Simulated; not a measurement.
# Nb2CCl2 MXene monolayer in a perpendicular field

Aim: how the Nb2CCl2 MXene monolayer screens a field along its normal, and what the field does to its bands. A positive field points along +c.

Calculated with an electronic-structure code; plane-wave DFT, PBE-D3(BJ), built-in PAW.

Most raw output is cut from this account.

### 1. Starting point

The cell holds 5 atoms: 2 Cl, 2 Nb and 1 C. Cell: a = 3.151 Å, b = 3.151 Å, c = 42.805 Å, α = 90.0°, β = 90.0°, γ = 120.0°. Vacuum lies along c.

### 2. Relaxation

The starting cell is a guess, so the in-plane lattice and the atoms are relaxed first, with the slab cut off from its images along the normal.

Input file input.yaml:

```yaml
crystal:
  lattice:
    - [3.150576, 0.0, 0.0]
    - [-1.575288, 2.7284788526, 0.0]
    - [0.0, 0.0, 42.8046325639]
  atoms:
    - { symbol: Cl, position: [0.3333333333, 0.6666666667, 0.431028113] }
    - { symbol: Nb, position: [0.6666666667, 0.3333333333, 0.4709579717] }
    - { symbol: C, position: [0.0, 0.0, 0.5] }
    - { symbol: Nb, position: [0.3333333333, 0.6666666667, 0.5290420283] }
    - { symbol: Cl, position: [0.6666666667, 0.3333333333, 0.568971887] }
  periodic: [true, true, false]
kpoints:
  mp_grid: { grid: [12, 12, 1] }
hamiltonian:
  xc: pbe
  dispersion: d3bj
scf:
  occupations: { method: fermi_dirac, width: 0.05 }
  convergence: { dr2_threshold: 1.0e-09 }
relax:
  f_tol: 0.004
  max_steps: 90
  cell: {}
output:
  write_potential: true
  write_density: true
  volumetric_format: npy
```

The run is started by

```sh
dft run input.yaml --threads 2 --pin off --max-ram 3072MiB --backend cpu --events-out ev --progress --plain --runs-dir out
```

It took 56 s on 2 threads of Arm Neoverse V2, shared host; peak memory 0.68 GiB; 1.9 min of CPU time.

Step by step:

| step | energy less that of the first step (eV) | largest force component (eV/Å) | volume (Å³) |
| --- | --- | --- | --- |
| 1 | 0.0000 | 3.5535 | 367.96 |
| 2 | -0.6671 | 1.7863 | 389.89 |
| 3 | -0.7745 | 0.2495 | 397.20 |
| 4 | -0.7795 | 0.0420 | 401.78 |
| 5 | -0.7798 | 0.0058 | 401.53 |
| 6 | -0.7798 | 0.0006 | 401.57 |
| 7* | -0.7850 | 0.0015 | 401.57 |
| 8 | -0.7850 | 0.0023 | 401.84 |
| 9* | -0.7850 | 0.0023 | 401.84 |

Relaxation steps marked * repeat the geometry before them on a plane-wave basis chosen anew for their cell, so energy and pressure can jump there.

The run keeps the 12 symmetry operations that it works with, so distortions that break them were not tested.

| cell as run | before | after | change |
| --- | --- | --- | --- |
| a (Å) | 3.151 | 3.292 | +4.5 % |
| b (Å) | 3.151 | 3.292 | +4.5 % |

The atoms that moved most (Å, along periodic axes as changes of fractional coordinates times the final cell, across vacuum about the mean position):

| atom | dx | dy | dz | length |
| --- | --- | --- | --- | --- |
| Nb4 | 0.000 | 0.000 | -0.161 | 0.161 |
| Nb2 | 0.000 | 0.000 | 0.161 | 0.161 |
| Cl1 | 0.000 | 0.000 | 0.072 | 0.072 |
| Cl5 | 0.000 | 0.000 | -0.072 | 0.072 |

Final coordinates:

```xyz
5
Lattice="3.2924 0.0000 0.0000 -1.6462 2.8513 0.0000 0.0000 0.0000 42.8046" Properties=species:S:1:pos:R:3
Cl    0.0000    1.9009   18.5221
Nb    1.6462    0.9504   20.3202
C     0.0000    0.0000   21.4023
Nb    0.0000    1.9009   22.4845
Cl    1.6462    0.9504   24.2825
```

This step gave:

```yaml
energy_at_zero_smearing: -11521.2326 eV
```

The lattice constant a goes from 3.151 to 3.292 Å.

### 3. Single point, field 0

A sawtooth potential applies the field, turning back in the middle of the vacuum. With the dipole correction the typed value is the field outside the slab. The induced dipole is small, so the SCF threshold is tight.

The cell differs from the one that the last finished run ended in (c 42.805 → 23.760 Å).

Input file input.yaml:

```yaml
crystal:
  lattice:
    - [3.2924422959, 0.0, 0.0]
    - [-1.6462211479, 2.8513386687, 0.0]
    - [0.0, 0.0, 23.7604522183]
  atoms:
    - { symbol: Cl, position: [0.3333333333, 0.6666666667, 0.3787806695] }
    - { symbol: Nb, position: [0.6666666667, 0.3333333333, 0.4544559625] }
    - { symbol: C, position: [0.0, 0.0, 0.5] }
    - { symbol: Nb, position: [0.3333333333, 0.6666666667, 0.5455440375] }
    - { symbol: Cl, position: [0.6666666667, 0.3333333333, 0.6212193305] }
kpoints:
  mp_grid: { grid: [18, 18, 1] }
  band_path:
    path: [[0, 0, 0], [0.5, 0, 0], [0.33333333, 0.33333333, 0], [0, 0, 0]]
    npoints: 16
hamiltonian:
  xc: pbe
  dispersion: d3bj
scf:
  occupations: { method: fermi_dirac, width: 0.02585 }
  convergence: { dr2_threshold: 1.0e-10 }
efield:
  axis: 3
  dipole_correction: true
  ramp_position: 0.97
  ramp_width: 0.06
  amplitude: 0
output:
  dos: { projected: true, e_range: [-6, 5] }
  write_potential: true
  write_density: true
  volumetric_format: npy
  elf: true
```

Run time: 18 s. Hardware: 2 threads; peak memory 0.55 GiB; 35 s of CPU time.

Numbers from this step:

| Item | Value |
| --- | --- |
| energy at zero smearing | -11521.2240 eV |
| work function, upper face | 4.112 eV |
| dipole along the normal | 9.50e-7 e·Å |

Running mean over a fixed 2.5 Å (it still follows the layers) of the planar mean; the ramp of the sawtooth is left out. Table of electron's electrostatic potential energy less the Fermi level by z:

z (Å), electron's electrostatic potential energy less the Fermi level (eV) and a bar from the least value:
```
      3.0        4.1 ##############################
      3.5        4.1 ##############################
      4.0        4.1 ##############################
      4.5        4.1 ##############################
      5.0        4.1 ##############################
      5.5        4.1 ##############################
      6.0        4.1 ##############################
      6.5        4.0 ##############################
      7.0        3.7 #############################
      7.5        2.0 ###########################
      8.0       -0.5 #######################
      8.5       -2.6 ###################
      9.0       -4.7 ################
      9.5       -8.3 ##########
     10.0      -11.0 ######
     10.5      -11.7 #####
     11.0      -12.6 ###
     11.5      -14.2 #
     12.0      -14.7 
     12.5      -13.5 ##
     13.0      -12.0 ####
     13.5      -11.4 #####
     14.0      -10.1 #######
     14.5       -6.5 #############
     15.0       -3.5 ##################
     15.5       -1.7 #####################
     16.0        0.7 #########################
     16.5        3.0 ############################
     17.0        3.9 ##############################
     17.5        4.1 ##############################
     18.0        4.1 ##############################
     18.5        4.1 ##############################
     19.0        4.1 ##############################
     19.5        4.1 ##############################
     20.0        4.1 ##############################
     20.5        4.1 ##############################
```

The density of states has structure finer than the step of the table below, so its rows give means over 0.2 eV, whole bins alone (the curve runs from -6 to 1.17 eV). Peaks (eV: height): -5.89: 7.55, -5.26: 7.21, -4.87: 9.01, -4.59: 12.8, -4.40: 11.0, -4.10: 12.4, 0.95: 8.13.

Table of density of states by energy, zero at the Fermi level; means over each step:

| energy (eV) | density of states (states/eV a cell) |
| --- | --- |
| -5.8 | 4.85 |
| -5.6 | 3.03 |
| -5.4 | 3.89 |
| -5.2 | 5.51 |
| -5.0 | 3.73 |
| -4.8 | 6.91 |
| -4.6 | 9.68 |
| -4.4 | 7.18 |
| -4.2 | 5.63 |
| -4.0 | 4.04 |
| -3.8 | 1.68 |
| -3.6 | 0.665 |
| -3.4 | 0.891 |
| -3.2 | 0.843 |
| -3.0 | 0.827 |
| -2.8 | 0.953 |
| -2.6 | 1.08 |
| -2.4 | 1.28 |
| -2.2 | 1.75 |
| -2.0 | 1.17 |
| -1.8 | 1.02 |
| -1.6 | 0.600 |
| -1.4 | 1.04 |
| -1.2 | 1.80 |
| -1.0 | 1.22 |
| -0.8 | 1.05 |
| -0.6 | 1.13 |
| -0.4 | 1.65 |
| -0.2 | 1.53 |
| 0.0 | 1.33 |
| 0.2 | 1.30 |
| 0.4 | 1.22 |
| 0.6 | 2.82 |
| 0.8 | 3.00 |
| 1.0 | 5.03 |

Projected DOS per atom over height of the atomic layer and energy from the Fermi level. Layers: Cl Nb C Nb Cl from below.

Values in states/eV, 22 rows by 5 columns, each cell a mean:
```
0.27 1.89 0.14 1.89 0.27
0.21 1.24 0.11 1.24 0.21
0.06 0.51 0.06 0.51 0.06
0.08 0.55 0.06 0.55 0.08
0.09 0.70 0.05 0.70 0.09
0.07 0.48 0.05 0.48 0.07
0.08 0.49 0.03 0.49 0.08
0.09 0.70 0.03 0.70 0.09
0.03 0.29 0.03 0.29 0.03
0.08 0.43 0.07 0.43 0.08
0.13 0.58 0.12 0.58 0.13
0.09 0.41 0.08 0.41 0.09
0.08 0.33 0.07 0.33 0.08
0.13 0.26 0.07 0.26 0.13
0.22 0.10 0.09 0.10 0.22
0.58 0.24 0.52 0.24 0.58
1.06 0.90 1.93 0.90 1.06
2.00 1.35 2.31 1.35 2.00
1.37 0.64 1.14 0.64 1.37
1.53 0.72 0.83 0.72 1.53
0.98 0.47 0.46 0.47 0.98
1.93 0.55 0.28 0.55 1.93
```
Columns: height of the atomic layer (Å) from 9 to 14.8 (not evenly spaced); rows upwards: energy from the Fermi level (eV) from -5.96 to 1.15.

Electronic bands along the path, in eV, zero at the Fermi level:

| point | band 19 | band 20 | band 21 | band 22 | band 23 | band 24 | band 25 | band 26 |
| --- | --- | --- | --- | --- | --- | --- | --- | --- |
| Γ | -3.20 | -3.20 | -1.69 | -1.69 | -0.46 | 0.94 | 0.94 | 1.48 |
| halfway | -4.38 | -3.82 | -2.69 | -0.52 | -0.19 | 0.72 | 1.23 | 1.68 |
| M | -4.04 | -3.72 | -3.55 | 1.04 | 1.29 | 1.76 | 1.80 | 2.15 |
| halfway | -4.69 | -4.05 | -2.38 | 0.14 | 0.69 | 1.49 | 2.07 | 2.19 |
| K | -4.83 | -4.10 | -0.88 | -0.55 | -0.55 | 1.65 | 1.83 | 1.83 |
| halfway | -4.54 | -4.38 | -2.15 | -1.35 | 0.60 | 0.99 | 1.12 | 2.07 |
| Γ | -3.20 | -3.20 | -1.69 | -1.69 | -0.46 | 0.94 | 0.94 | 1.48 |

ELF in the ca plane at fractional y = 0.333, with atoms of Nb and Cl within 0.2 Å of it. It is the smooth field of the valence electrons, not physical close to the nuclei.

Ten even steps from '0' (0.00) to '9' (0.88), each cell a mean:
```
00000000000002355313563243211489998631000000
00000000000000011127877323213798899852000000
00000000000000000148538522214885599852000000
00000000000000001137758423213787699852000000
00000000000001233215775233212699999741000000
00000000000013577521332443221268886410000000
00000000000136888742124653232123321000000000
00000000000136899852235753242111100000000000
00000000000025788731123553221146653200000000
```
Columns run along c (16.0 Å, from fractional 0.14 to 0.81 of the cell), rows up along a (3.3 Å). Atoms in or near the plane, at fractional coordinates: Nb at (0.45, 0.67), Cl at (0.62, 0.67).

Valence density in the ca plane at fractional y = 0.333, with atoms of Nb and Cl within 0.2 Å of it. It is the smooth field of the valence electrons, not physical close to the nuclei.

Values in e/Å³, 5 rows by 16 columns, each cell a mean:
```
0.0 0.0 0.0 0.0 0.0 0.0 0.1 0.2 1.3 1.9 0.3 0.2 0.9 1.0 0.1 0.0
0.0 0.0 0.0 0.0 0.0 0.0 0.0 0.1 2.9 3.9 0.3 0.2 1.2 1.1 0.2 0.0
0.0 0.0 0.0 0.0 0.0 0.0 0.1 0.2 1.3 2.0 0.3 0.2 0.9 1.0 0.1 0.0
0.0 0.0 0.0 0.0 0.0 0.0 0.2 0.5 0.2 0.4 0.5 0.5 0.2 0.2 0.0 0.0
0.0 0.0 0.0 0.0 0.0 0.0 0.2 0.5 0.2 0.4 0.5 0.5 0.2 0.1 0.0 0.0
```
Columns run along c (16.0 Å, from fractional 0.08 to 0.75 of the cell), rows up along a (3.3 Å). Atoms in or near the plane, at fractional coordinates: Nb at (0.45, 0.67), Cl at (0.62, 0.67).

Electrostatic potential energy in the ca plane at fractional y = 0.333, with atoms of Nb and Cl within 0.2 Å of it. With pseudopotentials it is smooth inside the atoms' cores, unlike the true potential.

Ten even steps from '0' (-52 eV) to '9' (6 eV), each cell a mean:
```
99999999999999999986435788888886689999999999
99999999999999999872001589999851148999999999
99999999999999999861000489999720017999999999
99999999999999999861000489999830027999999999
99999999999999999974113789888864368999999999
99999999999999999987667888878888899999999999
99999999999999988899888887667899999999999999
99999999999999988899999887667899999999999999
99999999999999998888888888777899999999999999
```
Columns run along c (16.0 Å, from fractional 0.14 to 0.81 of the cell; values clipped at the 3rd and 97th percentile), rows up along a (3.3 Å). Atoms in or near the plane, at fractional coordinates: Nb at (0.45, 0.67), Cl at (0.62, 0.67).

The work function of the upper face is 4.11 eV.

### 4. Single point, field 0.1 V/Å

Changes to input.yaml since step 3:

```diff
@@ -27,5 +27,4 @@
   ramp_width: 0.06
-  amplitude: 0
+  amplitude: 0.1
 output:
-  dos: { projected: true, e_range: [-6, 5] }
   write_potential: true
@@ -33,2 +32 @@
   volumetric_format: npy
-  elf: true
```

It took 19 s on 2 threads; peak memory 0.54 GiB.

The dipole is 0.0377 e·Å.

### 5. Atoms held, field -0.1 V/Å

Changes to input.yaml since step 4:

```diff
@@ -27,3 +27,3 @@
   ramp_width: 0.06
-  amplitude: 0.1
+  amplitude: -0.1
 output:
```

Run time: 21 s. Hardware: 2 threads; peak memory 0.54 GiB.

The dipole is -0.0377 e·Å.

### 6. Response, atoms held

This step: plane-wave DFT, PBE-D3(BJ), built-in PAW; response to a field along the normal, atoms held.

The dipoles give the slope, and the difference of two potentials shows where the field is screened.

Numbers from this step:

- equivalent conductor thickness p/(ε₀AE): 7.258 Å
- distance between the outer atoms: 5.760 Å

Dipole of the cell against applied field:

| applied field (V/Å) | dipole of the cell (e·Å) |
| --- | --- |
| -0.1000 | -0.0377 |
| 0.0000 | 9.5e-7 |
| 0.1000 | 0.0377 |

Local field over the applied field, running mean. From the potentials at -0.1 and 0.1 V/Å; running mean over 2.5 Å. The local field over applied field by z:

z (Å), local field over applied field and a bar:
```
        5      0.998 ##############################
        6      0.981 #############################
        7      0.861 ##########################
        8      0.542 ################
        9      0.232 #######
       10      0.092 ###
       11      0.045 #
       12      0.009 
       13      0.056 #
       14      0.111 ###
       15      0.292 #########
       16      0.628 ###################
       17      0.909 ###########################
       18      0.989 ##############################
       19      0.999 ##############################
```

The induced electron density oscillates, so the rows of the table below give means over windows of 1 Å about each position, cut where the curve ends. Its maxima inside the range that stand out by 2 % of the span (Å: e/Å³ per V/Å): 8.2: 0.00381, 10.7: 0.00120, 14.0: 0.00105. Its minima: 9.8: -0.00105, 13.1: -0.00120, 15.6: -0.00381.

Electrons, planar mean, per unit field. The induced electron density by z; means over each step:

z (Å), induced electron density (e/Å³ per V/Å) and a bar from the least value:
```
        5    0.00001 ##############
        6    0.00010 ##############
        7    0.00084 ##################
        8    0.00311 ##############################
        9    0.00109 ####################
       10   -0.00029 ############
       11    0.00077 ##################
       12   -0.00011 #############
       13   -0.00082 ##########
       14    0.00044 ################
       15   -0.00186 ####
       16   -0.00271 
       17   -0.00052 ###########
       18   -0.00006 ##############
       19   -0.00001 ##############
```

By hand: between -0.1 and 0.1 V/Å the dipole changes by 0.07531 e·Å, a slope of 0.3766 e·Å²/V. A perfect conductor of thickness t has p = ε₀AEt, so t = 180.95 × 0.3766 / 9.388 = 7.26 Å (e/ε₀ = 180.95 V·Å, A in Å²).

The induced dipole is that of a conductor 7.26 Å thick.

### 7. What came out

* gap without field: none
* work function, upper face: 4.11 eV
* equivalent conductor thickness, atoms held: 7.26 Å

What this shows: The induced dipole equals that of a perfect conductor 7.26 Å thick, while the outer atoms lie 5.76 Å apart. There is no gap over 0.03 eV, with or without the field. The main runs have no spin polarisation; a magnetic state could lie lower and would change these results. Spin-orbit coupling is left out. The MXene's terminations sit over the metal atoms of its far layer; the site over carbon or nitrogen, which some compounds prefer, was not run.

[Logs are printed without paths, hosts, clocks, repeated set-up lines and the standing remarks that a program may print on its own settings, such as how far it seeks lower states.]

[Hosts, paths, dates, database ids (printed as entryN), source tags and the programs' standing remarks are cut or masked in the printed files.]

[Maps of the electrostatic potential energy from the program leave out the sawtooth potential of an applied field or a dipole correction, so their vacuum need not be flat; planar profiles and work functions include it.]

[The density of states shown here was stored with 400 of the rows of the run's finer table, so its peaks can read low, often by over a quarter, or be missed, and its means over a window can be off by a tenth or more.]
